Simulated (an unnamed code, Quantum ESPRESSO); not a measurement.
# Al(111), 3 layers, 2×2 cell, Na on a top site: simulated STM images, part 5 of 5

Wanted: constant-height and constant-current maps of Al(111), 3 layers, 2×2 cell, Na on a top site.

Quantum ESPRESSO 7.5; plane-wave DFT, PBE, GBRV ultrasoft pseudopotentials; geometry and cross-check by the unnamed code with PAW datasets.

So far. Step 2 (Relaxation with the unnamed code): The relaxation lowers the energy by 3 meV an atom. Held were the atoms numbered 1, 2, 3 and 4; the forces quoted are those on the free ones. Step 4 (Potential by pp.x): The vacuum slopes by 164 meV/Å, alike on both sides: the field of the images of an uncorrected polar slab, so these levels are no clean work functions.

## 10. Ground state, with ecutwfc = 50 and ecutrho = 400

How much does a setting matter? One run is repeated with a change.

Level of this step: plane-wave DFT, PBE, GBRV ultrasoft pseudopotentials (Quantum ESPRESSO 7.5).

Input file scf.w0.in:

```
&control
  prefix = 'scf.w0'
  outdir = './out'
  pseudo_dir = './pseudo'
  calculation = 'scf'
  tprnfor = .true.
/
&system
  ibrav = 0
  nat = 13
  ntyp = 2
  ecutwfc = 50
  ecutrho = 400
  occupations = 'smearing'
  smearing = 'gaussian'
  degauss = 0.01
/
&electrons
  conv_thr = 1e-07
  mixing_beta = 0.4
  electron_maxstep = 120
  mixing_mode = 'local-TF'
/
ATOMIC_SPECIES
  Al  26.9815  al_pbe_v1.uspp.F.UPF
  Na  22.9898  na_pbe_v1.5.uspp.F.UPF
CELL_PARAMETERS angstrom
  5.72756492758477 0.00000000000000 0.00000000000000
  2.86378246379238 4.96021672911319 0.00000000000000
  0.00000000000000 0.00000000000000 21.67653718040000
ATOMIC_POSITIONS crystal
  Al  0.166666666667 0.166666666667 0.345996223400
  Al  0.166666666667 0.666666666667 0.345996223400
  Al  0.666666666667 0.166666666667 0.345996223400
  Al  0.666666666667 0.666666666667 0.345996223400
  Al  0.333333333333 0.333333333333 0.453926985895
  Al  0.336969879357 0.831515060322 0.452557476585
  Al  0.831515060322 0.336969879357 0.452557476585
  Al  0.831515060322 0.831515060322 0.452557476585
  Al  0.000000000000 -0.000000000000 0.553428273843
  Al  -0.000636314417 0.500318157208 0.561732295714
  Al  0.500318157208 -0.000636314417 0.561732295714
  Al  0.500318157208 0.500318157208 0.561732295714
  Na  0.000000000000 -0.000000000000 0.685564779869
K_POINTS automatic
  6 6 1 0 0 0
```

Started as:

```
> OMP_NUM_THREADS=1 mpirun -n 4 pw.x -nk 2 -in scf.w0.in > scf.w0.out
```

What it wrote:

```text
[banner, memory and clock lines left out]
Program PWSCF v.7.5 starts
[citation notice left out]

[...]
Message from routine setup:
[...]
bravais-lattice index     =            0
     lattice parameter (alat)  =      10.8235  a.u.
     unit-cell volume          =    4155.8243 (a.u.)^3
     number of atoms/cell      =           13
     number of atomic types    =            2
     number of electrons       =        45.00
     number of Kohn-Sham states=           28
     kinetic-energy cutoff     =      50.0000  Ry
     charge density cutoff     =     400.0000  Ry
     scf convergence threshold =      1.0E-07
     mixing beta               =       0.4000
     number of iterations used =            8  local-TF  mixing
     Exchange-correlation=  SLA  PW   PBX  PBC
                           (   1   4   3   4   0   0   0)

[...]
PseudoPot. # 1 for Al read from file:
     ./pseudo/al_pbe_v1.uspp.F.UPF
     Pseudo is Ultrasoft + core correction, Zval =  3.0
     Generated by new atomic code, or converted to UPF format
     Using radial grid of  893 points,  3 beta functions with:
                l(1) =   0
                l(2) =   1
                l(3) =   2
     Q(r) pseudized with  8 coefficients,  rinner =    0.900   0.900   0.900
                                                       0.900   0.900

     PseudoPot. # 2 for Na read from file:
     ./pseudo/na_pbe_v1.5.uspp.F.UPF
     Pseudo is Ultrasoft, Zval =  9.0
     Generated by new atomic code, or converted to UPF format
     Using radial grid of  819 points,  5 beta functions with:
                l(1) =   0
                l(2) =   0
                l(3) =   1
                l(4) =   1
                l(5) =   2
     Q(r) pseudized with  8 coefficients,  rinner =    1.250   1.250   1.250
                                                       1.250   1.250

     atomic species   valence    mass     pseudopotential
     Al                3.00    26.98150     Al( 1.00)
     Na                9.00    22.98980     Na( 1.00)

      6 Sym. Ops. (no inversion) found

[...]
number of k points=     7  Gaussian smearing, width (Ry)=  0.0100
[...]
Dense  grid:   561453 G-vectors     FFT dimensions: (  72,  72, 270)

     Smooth grid:   198719 G-vectors     FFT dimensions: (  50,  50, 192)

     Initial potential from superposition of free atoms

     starting charge      44.9641, renormalised to      45.0000

     negative rho (up, down):  8.913E-04 0.000E+00
     Starting wfcs are   53 randomized atomic wfcs

     Self-consistent Calculation

     iteration #  1     ecut=    50.00 Ry     beta= 0.40
     Davidson diagonalization with overlap
     ethr =  1.00E-02,  avg # of iterations =  3.0

     negative rho (up, down):  1.117E-06 0.000E+00

     total energy              =    -175.79940717 Ry
     estimated scf accuracy    <       1.23771023 Ry

     iteration #  2     ecut=    50.00 Ry     beta= 0.40
[...]
negative rho (up, down):  4.033E-02 0.000E+00

[...]
total energy              =    -175.49132705 Ry
     estimated scf accuracy    <       1.01182396 Ry

     iteration #  3     ecut=    50.00 Ry     beta= 0.40
[...]
total energy              =    -175.58006782 Ry
     estimated scf accuracy    <       0.44541792 Ry

     iteration #  4     ecut=    50.00 Ry     beta= 0.40
[...]
negative rho (up, down):  4.659E-05 0.000E+00

[...]
total energy              =    -175.65517141 Ry
     estimated scf accuracy    <       0.39117041 Ry

     iteration #  5     ecut=    50.00 Ry     beta= 0.40
[...]
negative rho (up, down):  1.953E-04 0.000E+00

[...]
total energy              =    -175.61825885 Ry
     estimated scf accuracy    <       0.27351294 Ry

     iteration #  6     ecut=    50.00 Ry     beta= 0.40
[...]
negative rho (up, down):  1.885E-06 0.000E+00

[...]
total energy              =    -175.62866339 Ry
     estimated scf accuracy    <       0.07686920 Ry

[...]
iteration # 20     ecut=    50.00 Ry     beta= 0.40
[...]
negative rho (up, down):  2.036E-05 0.000E+00

[...]
total energy              =    -175.62723195 Ry
     estimated scf accuracy    <       0.00000056 Ry

     iteration # 21     ecut=    50.00 Ry     beta= 0.40
[...]
negative rho (up, down):  2.293E-05 0.000E+00

[...]
total energy              =    -175.62723212 Ry
     estimated scf accuracy    <       0.00000051 Ry

     iteration # 22     ecut=    50.00 Ry     beta= 0.40
[...]
negative rho (up, down):  2.169E-05 0.000E+00

[...]
total energy              =    -175.62723211 Ry
     estimated scf accuracy    <       0.00000017 Ry

     iteration # 23     ecut=    50.00 Ry     beta= 0.40
[...]
negative rho (up, down):  2.604E-05 0.000E+00

[...]
End of self-consistent calculation

          k = 0.0000 0.0000 0.0000 ( 24741 PWs)   bands (ev):

   -53.0652 -24.9882 -24.9762 -24.9762  -9.7675  -8.0835  -5.4650  -3.9723
    -3.8760  -3.8760  -3.8656  -3.8656  -3.8393  -2.5205  -2.5205  -2.5114
    -2.4701  -1.9935  -1.9469  -1.9469   0.1977   0.2899   0.3031   0.3031
     0.5174   0.5374   0.5374   1.5991

          k = 0.0000 0.1925 0.0000 ( 24783 PWs)   bands (ev):

   -53.0652 -24.9882 -24.9762 -24.9762  -9.6008  -7.9180  -5.6526  -5.3003
    -4.6933  -4.6710  -4.0071  -3.0702  -3.0644  -2.7943  -2.7660  -2.3401
    -1.9515  -1.2829  -1.1559  -1.1367  -0.3301  -0.3059  -0.0813   0.4273
     1.4231   1.4765   1.4779   1.7561

[...]
the Fermi energy is     0.7505 ev

!    total energy              =    -175.62723215 Ry
     estimated scf accuracy    <       0.00000002 Ry
     smearing contrib. (-TS)   =      -0.00563476 Ry
     internal energy E=F+TS    =    -175.62159738 Ry

     The total energy is F=E-TS. E is the sum of the following terms:
     one-electron contribution =    -631.63640756 Ry
     hartree contribution      =     324.28996776 Ry
     xc contribution           =     -65.23076696 Ry
     ewald contribution        =     196.95560937 Ry

     convergence has been achieved in  23 iterations

     negative rho (up, down):  2.604E-05 0.000E+00

     Forces acting on atoms (cartesian axes, Ry/au):

     atom    1 type  1   force =     0.00121387    0.00070083    0.00104273
     atom    2 type  1   force =     0.00000000   -0.00140165    0.00104273
     atom    3 type  1   force =    -0.00121387    0.00070083    0.00104273
     atom    4 type  1   force =     0.00000000    0.00000000   -0.00312690
     atom    5 type  1   force =     0.00000000    0.00000000    0.00002454
     atom    6 type  1   force =    -0.00004161    0.00002403    0.00003742
     atom    7 type  1   force =     0.00000000   -0.00004805    0.00003742
     atom    8 type  1   force =     0.00004161    0.00002403    0.00003742
     atom    9 type  1   force =     0.00000000    0.00000000    0.00015477
     atom   10 type  1   force =     0.00004509   -0.00002603    0.00009426
     atom   11 type  1   force =     0.00000000    0.00005206    0.00009426
     atom   12 type  1   force =    -0.00004509   -0.00002603    0.00009426
     atom   13 type  2   force =     0.00000000    0.00000000   -0.00057563

     Total force =     0.004397     Total SCF correction =     0.000192

[...]
```

Beside the run it was changed from:

| quantity | this run | unchanged run | difference |
| --- | --- | --- | --- |
| free energy (eV) | -2389.530 | -2389.527 | -0.0035 |
| SCF iterations | 23 | 21 |  |

The free energy moves by -0.27 meV an atom.

## 11. What came out

- corrugation, -0.5 to 0 eV, current set at 2.5 Å: 0.70 Å
- corrugation, -0.5 to 0 eV, current set at 3.5 Å: 0.39 Å
- corrugation, 0 to 0.5 eV, current set at 2.5 Å: 0.87 Å
- corrugation, 0 to 0.5 eV, current set at 3.5 Å: 0.54 Å
- corrugation, -1.5 to 0 eV, current set at 2.5 Å: 0.70 Å
- corrugation, -1.5 to 0 eV, current set at 3.5 Å: 0.40 Å

In words: The largest range of heights, 0.87 Å, belongs to the window 0 to 0.5 eV. For filled states (-0.5 to 0 eV) the brightest point lies 0.0 Å, in the plane, from a top Na atom, and the map's contrast (largest over least) is 2.5. For empty states (0 to 0.5 eV) the brightest point lies 0.0 Å, in the plane, from a top Na atom, and the map's contrast (largest over least) is 3.2. Corrugations from the two codes differ by at most 0.06 Å. The images are Tersoff-Hamann maps for an s-wave tip at heights below those of a real microscope, with no tip-induced band bending.

[Logs are printed without paths, hosts, clocks, repeated set-up lines and the standing remarks that a program may print on its own settings, such as how far it seeks lower states.]

[Hosts, paths, dates, database ids (printed as entryN), source tags and the programs' standing remarks are cut or masked in the printed files.]

[Maps of the electrostatic potential energy from the unnamed code leave out the sawtooth potential of an applied field or a dipole correction, so their vacuum need not be flat; planar profiles and work functions include it.]
